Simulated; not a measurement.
# Scatterers in a linear Na chain

Aim: how strongly do single defects scatter electrons in this chain?

Method: DFT LDA, plane waves, PAW; relaxation of a chain's period, in the first sound run; inputs show where later runs differ.

## (1) The starting structure

The cell holds 1 atom: 1 Na. Its edges and angles: a = 7.500 Å, b = 7.500 Å, c = 3.088 Å, α = 90.0°, β = 90.0°, γ = 90.0°. Vacuum lies along a and b. The structure's axis is c.

## (2) Relaxing the period

Band widths follow the bond lengths, so the chain is relaxed first. The atoms and the third cell vector are free; the box across stays fixed as vacuum. Moments are seeded so that a magnetic state can form if it lies lower. A Fermi-Dirac smearing is set since the result may be a metal. The pressure printed is a third of the stress's trace over the whole box, vacuum included; only the stress along the axis is relaxed.

The input, input.yaml:

```yaml
crystal:
  lattice:
    - [7.5, 0.0, 0.0]
    - [0.0, 7.5, 0.0]
    - [0.0, 0.0, 3.0876]
  atoms:
    - { symbol: Na, position: [0.5, 0.5, 0.0], spin: 0.5 }
magnetization:
  spin_polarized: true
kpoints:
  mp_grid: { grid: [1, 1, 26] }
scf:
  occupations: { method: fermi_dirac, width: 0.05 }
hamiltonian:
  xc: lda
relax:
  cell: { fix: [a, b, alpha, beta, gamma] }
  max_steps: 60
```

Started as:

```console
$ dft run input.yaml --threads 4 --pin off --max-ram 8192MiB --backend cpu --events-out ev --progress --plain --runs-dir out
```

Numbers of over 12 decimals in the logs are rounded to 6 here.

The program printed:

```text
Engine: dft, x86_64-unknown-linux-gnu
Pseudopotentials: kind: paw
Pseudopotential: Na, paw, valence charge 9, recommended cutoff 420 eV (normal), Na.paw
Functional definition: SPW92
  exchange = slater_x
  correlation = pw_c
Crystal: 1 atoms, lattice volume = 173.678 Å³
Basis set: ecut = 420 eV, 3395 PW (Γ)
Bands: 9, of which v1, the nominal top of the filled ones, is band 5 counted from 1 (4 counted from 0)
Symmetry: 16 space group operations
Space group: P4/mmm (ITA 123), of the structure as read, at distance tolerance 5.6e-5 Å
Magnetic group: BNS 123.339 (UNI 999), of the structure as read, at distance tolerance 5.6e-5 Å
k-points: 14 of 26
Non-local potential: Na, projectors of the file, l = 0: 3, l = 1: 2, l = 2: 1
PAW form: soft (Blöchl's): semilocal exchange-correlation on the pseudo side does not see the compensation charge
PAW frozen core: Na, regenerated for the run's functional, and the local potential with it (the file was generated under x = pbe(κ = 0.804, μ = 0.219515), c = pbe(β = 0.066725))
PAW one-centre angular grid: Na, 110 points (default); XC on 64 Gauss nodes
Initial density: superposition of atomic densities (neutral atoms: chi_scale 0, normalization atom)
Starting moments: Σ|m| = 0.5 μB on 1 of 1 site
Initial wavefunctions: pseudopotential atomic-orbital guess
Functional: x = slater, c = lda
iter 1 solved again at ethr=2.31e-4 eV; its pass at ethr=3.10e-3 eV (dr2=2.08e-2 eV) is discarded
SCF iter   1: F=—  HF=-1465.960201 eV  |F-HF|=—  |Δ(HF+E_count)|=         —  Δρ=1.79e-2 (↑1.79e-2 ↓1.48e-2)  dr2=2.14e-2  dr2_m=4.22e-1  M=0.015 μB ∫|m|=0.032 μB  β_m=0.30  ethr=2.31e-4  ⟨swp⟩=1.1  Hψ=2040  notcnv=0
preconditioner: auto → none  [insulator: Δε(μ)=0.205 eV  Ē_g=4.137 eV  σ=0.050 eV  W_gap=0.77  n_scr=8 (ndim 8)  ℏωp=2.8 eV  f_vac=0.529  D(μ)=0.36/eV (n_scr^D=0)  ε∞_Penn≈1.5]
SCF iter   2: F=—  HF=-1466.002215 eV  |F-HF|=—  |Δ(HF+E_count)|=   4.20e-2  Δρ=1.23e-2 (↑1.23e-2 ↓1.09e-2)  dr2=7.93e-3  dr2_m=2.14e-1  M=0.010 μB ∫|m|=0.023 μB  β_m=0.30  ethr=2.31e-4  ⟨swp⟩=1.6  Hψ=357  notcnv=0
SCF iter   3: F=—  HF=-1466.025509 eV  |F-HF|=—  |Δ(HF+E_count)|=   2.33e-2  Δρ=8.46e-3 (↑8.06e-3 ↓8.46e-3)  dr2=5.42e-4  dr2_m=1.09e-1  M=0.007 μB ∫|m|=0.017 μB  β_m=0.30  ethr=8.81e-5  ⟨swp⟩=2.5  Hψ=444  notcnv=0
SCF iter   4: F=—  HF=-1466.037336 eV  |F-HF|=—  |Δ(HF+E_count)|=   1.18e-2  Δρ=5.89e-3 (↑5.88e-3 ↓5.89e-3)  dr2=1.67e-5  dr2_m=5.51e-2  M=0.005 μB ∫|m|=0.013 μB  β_m=0.30  ethr=6.02e-6  ⟨swp⟩=1.8  Hψ=322  notcnv=0
SCF iter   5: F=—  HF=-1466.043285 eV  |F-HF|=—  |Δ(HF+E_count)|=   5.95e-3  Δρ=4.20e-3 (↑4.19e-3 ↓4.20e-3)  dr2=6.79e-6  dr2_m=2.80e-2  M=0.004 μB ∫|m|=0.009 μB  β_m=0.30  ethr=1.86e-7  ⟨swp⟩=2.0  Hψ=378  notcnv=0
SCF iter   6: F=—  HF=-1466.046302 eV  |F-HF|=—  |Δ(HF+E_count)|=   3.02e-3  Δρ=2.99e-3 (↑2.99e-3 ↓2.99e-3)  dr2=3.43e-8  dr2_m=1.43e-2  M=0.003 μB ∫|m|=0.007 μB  β_m=0.30  ethr=1.11e-9  ⟨swp⟩=3.0  Hψ=975  notcnv=0
Mixer restart at iter 6: flushing history
spin-set hold released at iteration 6 (site moments contracting): the magnetisation degrees of freedom join the quasi-Newton model from the next iteration; the mixer history was flushed
SCF iter   7: F=—  HF=-1466.047831 eV  |F-HF|=—  |Δ(HF+E_count)|=   1.53e-3  Δρ=2.14e-3 (↑2.14e-3 ↓2.14e-3)  dr2=1.31e-8  dr2_m=7.26e-3  M=0.002 μB ∫|m|=0.005 μB  β_m=0.65  ethr=3.81e-10  ⟨swp⟩=4.6  Hψ=773  notcnv=0
SCF iter   8: F=—  HF=-1466.049420 eV  |F-HF|=—  |Δ(HF+E_count)|=   1.59e-3  Δρ=2.40e-5 (↑2.40e-5 ↓2.36e-5)  dr2=5.18e-9  dr2_m=8.98e-7  M=0.000 μB ∫|m|=0.000 μB  β_m=0.82  ethr=1.46e-10  ⟨swp⟩=6.0  Hψ=958  notcnv=0
SCF iter   9: F=—  HF=-1466.049422 eV  |F-HF|=—  |Δ(HF+E_count)|=   1.39e-6  Δρ=5.72e-6 (↑5.13e-6 ↓5.72e-6)  dr2=1.45e-9  dr2_m=4.63e-8  M=0.000 μB ∫|m|=0.000 μB  β_m=0.91  ethr=5.76e-11  ⟨swp⟩=3.6  Hψ=656  notcnv=0
SCF iter  10: F=—  HF=-1466.049422 eV  |F-HF|=—  |Δ(HF+E_count)|=   8.60e-8  Δρ=8.83e-7 (↑8.83e-7 ↓8.72e-7)  dr2=2.41e-9  dr2_m=3.15e-11  M=0.000 μB ∫|m|=0.000 μB  β_m=0.73  ethr=1.61e-11  ⟨swp⟩=3.2  Hψ=606  notcnv=0
SCF iter  11: F=—  HF=-1466.049422 eV  |F-HF|=—  |Δ(HF+E_count)|=   1.87e-9  Δρ=1.19e-7 (↑1.19e-7 ↓1.18e-7)  dr2=1.78e-13  dr2_m=2.23e-11  M=0.000 μB ∫|m|=0.000 μB  β_m=0.87  ethr=1.61e-11  ⟨swp⟩=3.0  Hψ=616  notcnv=0
SCF iter  12: F=-1466.049422 eV  HF=-1466.049422 eV  |F-HF|=2.96e-12  |Δ(HF+E_count)|=  1.58e-10  Δρ=1.96e-8 (↑1.89e-8 ↓1.96e-8)  dr2=3.75e-15  dr2_m=5.88e-13  M=0.000 μB ∫|m|=0.000 μB  ethr=1.00e-12  ⟨swp⟩=1.8  Hψ=396  notcnv=0
WARN: the starting moments were not kept: the SCF closed with an absolute magnetisation of 1.0e-6 μB, where they sum to 0.5 μB in size (1 site). That is at most 0.1 of that sum. Measured as dr2_m measures the in/out step, that magnetisation stands 1.0e-13 eV from none, at or under the dr2_threshold of 1.0e-7 eV: it is no larger than a step whose dr2_m would equal this threshold. The system may hold no moment; this SC [...]
SCF 1 converged in 12 iterations: F = -1466.049422 eV  dr2 = 3.75e-15
  greatest PAW one-centre occupation: 0.999 electrons in one spin orbital (limit 2), on the Na atom at site 0 (counted from 0), in its partial waves of l = 0
relax step   1: F+E_penalty+E_count = -1466.04942171 eV  Δ(F+E_penalty+E_count) = +0.000e0 eV  max|allowed force component| = 0.000e0 eV/Å  Δτ_max = 0.0000 Å  P = -0.146 GPa  Ω = 173.678 Å³  fix = [a, b, alpha, beta, gamma]  reactions: a -0.394, b -0.394 GPa  (12 SCF iters, dr2 threshold 1.00e-7 eV, accepted)
Crystal: 1 atoms, lattice volume = 174.692 Å³
Basis set: ecut = 420 eV, 3427 PW (Γ)
Initial density: handed on by an earlier stage of this run
Starting moments: Σ|m| = 0.5 μB on 1 of 1 site; this step starts from the density that it was given
Initial wavefunctions: those handed on with the density
iter 1 solved again at ethr=8.54e-8 eV; its pass at ethr=3.10e-3 eV (dr2=7.69e-6 eV) is discarded
SCF iter   1: F=—  HF=-1466.051505 eV  |F-HF|=—  |Δ(HF+E_count)|=         —  Δρ=9.81e-5 (↑9.81e-5 ↓8.06e-5)  dr2=4.25e-6  dr2_m=1.25e-5  M=-0.000 μB ∫|m|=0.000 μB  β_m=0.30  ethr=8.54e-8  ⟨swp⟩=2.9  Hψ=2145  notcnv=0
preconditioner: auto → none  [insulator: Δε(μ)=0.300 eV  Ē_g=4.089 eV  σ=0.050 eV  W_gap=0.91  n_scr=8 (ndim 8)  ℏωp=2.8 eV  f_vac=0.555  D(μ)=0.28/eV (n_scr^D=0)  ε∞_Penn≈1.5]
SCF iter   2: F=—  HF=-1466.051509 eV  |F-HF|=—  |Δ(HF+E_count)|=   4.02e-6  Δρ=6.81e-5 (↑6.81e-5 ↓5.70e-5)  dr2=1.77e-6  dr2_m=6.14e-6  M=-0.000 μB ∫|m|=0.000 μB  β_m=0.63  ethr=4.72e-8  ⟨swp⟩=1.0  Hψ=252  notcnv=0
[...]
SCF iter   3: F=—  HF=-1466.059496 eV  |F-HF|=—  |Δ(HF+E_count)|=   2.36e-4  Δρ=2.24e-5 (↑2.02e-5 ↓2.24e-5)  dr2=4.71e-7  dr2_m=6.05e-7  M=-0.000 μB ∫|m|=0.000 μB  β_m=0.65  ethr=1.11e-6  ⟨swp⟩=2.4  Hψ=349  notcnv=0
SCF iter   4: F=—  HF=-1466.059494 eV  |F-HF|=—  |Δ(HF+E_count)|=   1.79e-6  Δρ=7.36e-6 (↑7.36e-6 ↓4.29e-6)  dr2=2.28e-8  dr2_m=5.13e-8  M=-0.000 μB ∫|m|=0.000 μB  β_m=0.69  ethr=1.11e-9  ⟨swp⟩=4.0  Hψ=746  notcnv=0
iter 5 did not close the SCF: its close was put off for a magnetic moment that had not settled (scf_convergence_deferred on its scf_iter line)
SCF iter   5: F=-1466.059494 eV  HF=-1466.059494 eV  |F-HF|=3.68e-9  |Δ(HF+E_count)|=   5.98e-8  Δρ=1.52e-6 (↑1.52e-6 ↓1.18e-6)  dr2=2.62e-10  dr2_m=3.02e-9  M=-0.000 μB ∫|m|=0.000 μB  β_m=0.84  ethr=2.53e-10  ⟨swp⟩=2.0  Hψ=846  notcnv=0
iter 6 did not close the SCF: its close was put off for a magnetic moment that had not settled (scf_convergence_deferred on its scf_iter line)
SCF iter   6: F=-1466.059494 eV  HF=-1466.059494 eV  |F-HF|=1.03e-10  |Δ(HF+E_count)|=   4.57e-9  Δρ=1.29e-7 (↑1.29e-7 ↓1.21e-7)  dr2=3.29e-13  dr2_m=2.59e-11  M=-0.000 μB ∫|m|=0.000 μB  β_m=0.89  ethr=2.91e-12  ⟨swp⟩=1.0  Hψ=746  notcnv=0
SCF iter   7: F=-1466.059494 eV  HF=-1466.059494 eV  |F-HF|=7.50e-12  |Δ(HF+E_count)|=  1.23e-10  Δρ=2.71e-8 (↑2.51e-8 ↓2.71e-8)  dr2=5.04e-14  dr2_m=1.13e-12  M=-0.000 μB ∫|m|=0.000 μB  ethr=1.00e-12  ⟨swp⟩=1.0  Hψ=630  notcnv=0
the starting moments were not kept: the SCF closed with an absolute magnetisation of 1.3e-6 μB, where they sum to 0.5 μB in size (1 site). That is at most 0.1 of that sum. Measured as dr2_m measures the in/out step, that magnetisation stands 1.2e-13 eV from none, at or under the dr2_threshold of 1.0e-7 eV: it is no larger than a step whose dr2_m would equal this threshold.
SCF 3 converged in 7 iterations: F = -1466.059494 eV  dr2 = 5.04e-14
relax step   3: F+E_penalty+E_count = -1466.05949430 eV  Δ(F+E_penalty+E_count) = -7.981e-3 eV  max|allowed force component| = 0.000e0 eV/Å  Δτ_max = 0.0000 Å  P = -0.243 GPa  Ω = 182.254 Å³  energy of the carried Pulay correction = -6.050e-6 eV  fix = [a, b, alpha, beta, gamma]  reactions: a -0.384, b -0.384 GPa  (7 SCF iters, dr2 threshold 1.00e-7 eV, accepted)
[...]
relax step   4: F+E_penalty+E_count = -1466.05964666 eV  Δ(F+E_penalty+E_count) = -1.524e-4 eV  max|allowed force component| = 0.000e0 eV/Å  Δτ_max = 0.0000 Å  P = -0.254 GPa  Ω = 183.360 Å³  energy of the carried Pulay correction = -6.802e-6 eV  fix = [a, b, alpha, beta, gamma]  reactions: a -0.383, b -0.383 GPa  (6 SCF iters, accepted)
Initial wavefunctions: pseudopotential atomic-orbital guess (no wavefunctions were taken with the density)
iter 1 solved again at ethr=8.60e-8 eV; its pass at ethr=3.10e-3 eV (dr2=7.74e-6 eV) is discarded
SCF iter   1: F=—  HF=-1466.058859 eV  |F-HF|=—  |Δ(HF+E_count)|=         —  Δρ=9.18e-5 (↑9.18e-5 ↓9.18e-5)  dr2=1.67e-6  dr2_m=7.14e-13  M=-0.000 μB ∫|m|=0.000 μB  β_m=0.30  ethr=8.60e-8  ⟨swp⟩=3.1  Hψ=2376  notcnv=0
preconditioner: auto → none  [insulator: Δε(μ)=0.273 eV  Ē_g=3.958 eV  σ=0.050 eV  W_gap=0.88  n_scr=8 (ndim 8)  ℏωp=2.7 eV  f_vac=0.549  D(μ)=0.36/eV (n_scr^D=0)  ε∞_Penn≈1.5]
SCF iter   2: F=—  HF=-1466.059302 eV  |F-HF|=—  |Δ(HF+E_count)|=   4.44e-4  Δρ=6.42e-5 (↑6.42e-5 ↓6.42e-5)  dr2=6.51e-7  dr2_m=4.14e-13  M=-0.000 μB ∫|m|=0.000 μB  β_m=0.50  ethr=1.85e-8  ⟨swp⟩=1.5  Hψ=266  notcnv=0
SCF iter   3: F=—  HF=-1466.059666 eV  |F-HF|=—  |Δ(HF+E_count)|=   3.64e-4  Δρ=1.77e-5 (↑1.77e-5 ↓1.77e-5)  dr2=6.05e-8  dr2_m=7.89e-14  M=-0.000 μB ∫|m|=0.000 μB  β_m=0.62  ethr=7.24e-9  ⟨swp⟩=1.6  Hψ=270  notcnv=0
SCF iter   4: F=—  HF=-1466.059694 eV  |F-HF|=—  |Δ(HF+E_count)|=   2.83e-5  Δρ=1.33e-7 (↑1.33e-7 ↓1.31e-7)  dr2=2.19e-10  dr2_m=4.02e-15  M=-0.000 μB ∫|m|=0.000 μB  β_m=0.64  ethr=6.73e-10  ⟨swp⟩=1.5  Hψ=266  notcnv=0
SCF iter   5: F=—  HF=-1466.059694 eV  |F-HF|=—  |Δ(HF+E_count)|=  1.56e-10  Δρ=4.59e-8 (↑4.59e-8 ↓4.55e-8)  dr2=2.68e-11  dr2_m=1.54e-15  M=-0.000 μB ∫|m|=0.000 μB  β_m=0.76  ethr=2.44e-12  ⟨swp⟩=2.6  Hψ=372  notcnv=0
SCF iter   6: F=-1466.059694 eV  HF=-1466.059694 eV  |F-HF|=1.36e-12  |Δ(HF+E_count)|=  1.33e-10  Δρ=4.36e-9 (↑4.21e-9 ↓4.36e-9)  dr2=1.06e-12  dr2_m=5.59e-17  M=-0.000 μB ∫|m|=0.000 μB  ethr=1.00e-12  ⟨swp⟩=4.4  Hψ=758  notcnv=0
the starting moments were not kept: the SCF closed with an absolute magnetisation of 8.4e-9 μB, where they sum to 0.5 μB in size (1 site). That is at most 0.1 of that sum. Measured as dr2_m measures the in/out step, that magnetisation stands 4.9e-18 eV from none, at or under the dr2_threshold of 1.0e-11 eV: it is no larger than a step whose dr2_m would equal this threshold.
SCF 5 converged in 6 iterations: F = -1466.059694 eV  dr2 = 1.06e-12
relax step   5: F+E_penalty+E_count = -1466.05969439 eV  Δ(F+E_penalty+E_count) = -4.773e-5 eV  max|allowed force component| = 0.000e0 eV/Å  Δτ_max = 0.0000 Å  P = -0.253 GPa  Ω = 183.360 Å³  fix = [a, b, alpha, beta, gamma]  reactions: a -0.383, b -0.383 GPa  stress off target by 7.80e-3 GPa on what of the cell is left free  SCF on the basis re-selected at this cell (its energy is not comparable with the rows above)  (6 SCF iters)
basis re-selected at this cell: Δ(F+E_penalty+E_count) = -4.773e-5 eV, ΔP = +0.001 GPa vs the last step (what re-selecting the basis moved, of the pressure what is left beyond the Pulay correction that the steps carried, after the strain that the cell walked since its last selection, with what the two solves' SCF thresholds leave and, on support functions, any second-order correction that the steps lacked; it is no measure of the basis error at this ecutwfc). This SCF's stress stands 7.80e-3 GPa from its target on what of the cell is left free (relax.cell.stress_tol is 5.00e-2 GPa) and its largest allowed force component is 0.00e0 eV/Å (relax.f_tol is 1.00e-2 eV/Å): [rest of the remark cut]
SCF converged after 6 iterations
Magnetization: -0.0000 μB (4.5000 up, 4.5000 down)
Absolute magnetization: 0.0000 μB (∫|ρ↑−ρ↓|, with the PAW one-centre terms)
Spin contamination: 0.0000 ħ² per cell (⟨S²⟩ above its minimum at these occupations)
Per-site moments (μB) at R_I (Å): [(-2.941331986642482e-9, 1.344641)]
Free energy (F): -1466.059694 eV
Harris-Foulkes:  -1466.059694 eV  (|F-HF|=1.36e-12)
Internal energy: -1466.056108 eV  (E = F + TS)
E sigma→0 (E₀):  -1466.057901 eV
Entropy (-TS):   -0.003587 eV (-3.587 meV/atom)
Fermi energy:    -2.318674 eV
--- Per-component energies (eV) ---
  E_band       = -279.971791
  E_kinetic    = 119.325449
  E_local      = -1989.513111  (includes V_loc(G=0)·N_el)
  E_nonlocal   = 116.557389
  E_hartree    = 780.802665
  E_xc         = -36.362762
  E_vxc        = -47.313418  (∫ρ·V_xc dr)
  E_paw        = -244.750532  (= ΣΔE_a)
  E_vpaw       = -40.633453  (= ΣTr[D̂ρ^β])
  E_aug_tail   = -0.000015  (compensation charges beyond the density's cutoff)
  E_ewald      = -212.256083
  E_core_change = 0.140890  (= ΣΔE_core)
  E_smearing   = -0.003587  (= −TS)
  E_closure    = -0.000000  (closes the sum)
  Σ components = -1466.059694   (vs F -1466.059694, Δ=0.00e0)
--- Forces (eV/Å), atoms counted from 1 ---
  atom   1  Na     0.00000000     0.00000000     0.00000000
  max |Σ_I F_I| component: 1.01e-28 eV/Å
--- Stress (GPa, compression-positive) ---
       -0.382712       0.000000       0.000000
        0.000000      -0.382712       0.000000
        0.000000       0.000000       0.007795
  P = ⅓ Tr σ = -0.2525 GPa (-2.525 kbar)
--- Relaxed structure (4 steps of the walk, 4 accepted, 1 SCFs on fresh bases) ---
  F+E_penalty+E_count = -1466.05969439 eV   max|allowed force component| = 0.000e0 eV/Å   (the final SCF, on the basis selected at the relaxed cell)
  cell:  # Å, volume = 183.3602 Å³
    - [7.5, 0.0, 0.0]
    - [0.0, 7.5, 0.0]
    - [0.0, 0.0, 3.259736]
  atoms:
    - { symbol: Na, position: [0.5, 0.5, 0.0] }
```

The job ended after 5 s (4 threads of Intel Xeon Platinum 8259CL at 2.50GHz (Skylake/Cascade Lake), shared host; peak memory 0.39 GiB; 16 s of CPU time).

Step by step:

```
step  energy less that of the first step (eV)  largest force component (eV/Å)  pressure (GPa)  volume (Å³)
   1                                   0.0000                          0.0000           -0.15       173.68
   2                                  -0.0021                          0.0000           -0.16       174.69
   3                                  -0.0101                          0.0000           -0.24       182.25
   4                                  -0.0102                          0.0000           -0.25       183.36
  5*                                  -0.0103                          0.0000           -0.25       183.36
```

Relaxation steps marked * repeat the geometry before them on a plane-wave basis chosen anew for their cell, so energy and pressure can jump there.

```
cell as run  before  after  change
      c (Å)   3.088  3.260  +5.6 %
```

The relaxed structure:

```xyz
1
Lattice="7.5000 0.0000 0.0000 0.0000 7.5000 0.0000 0.0000 0.0000 3.2597" Properties=species:S:1:pos:R:3
Na    3.7500    3.7500    0.0000
```

This step gave:

| Quantity | Value |
| --- | --- |
| energy at zero smearing | -1466.0579 eV |
| cell length along the wire | 3.260 Å |

The cell's length comes to 3.260 Å with no moment.

(Part 1 of 5 ends here.)

[Logs are printed without paths, hosts, clocks, repeated set-up lines and the standing remarks that a program may print on its own settings, such as how far it seeks lower states.]

[Hosts, paths, dates, database ids (printed as entryN), source tags and the programs' standing remarks are cut or masked in the printed files.]
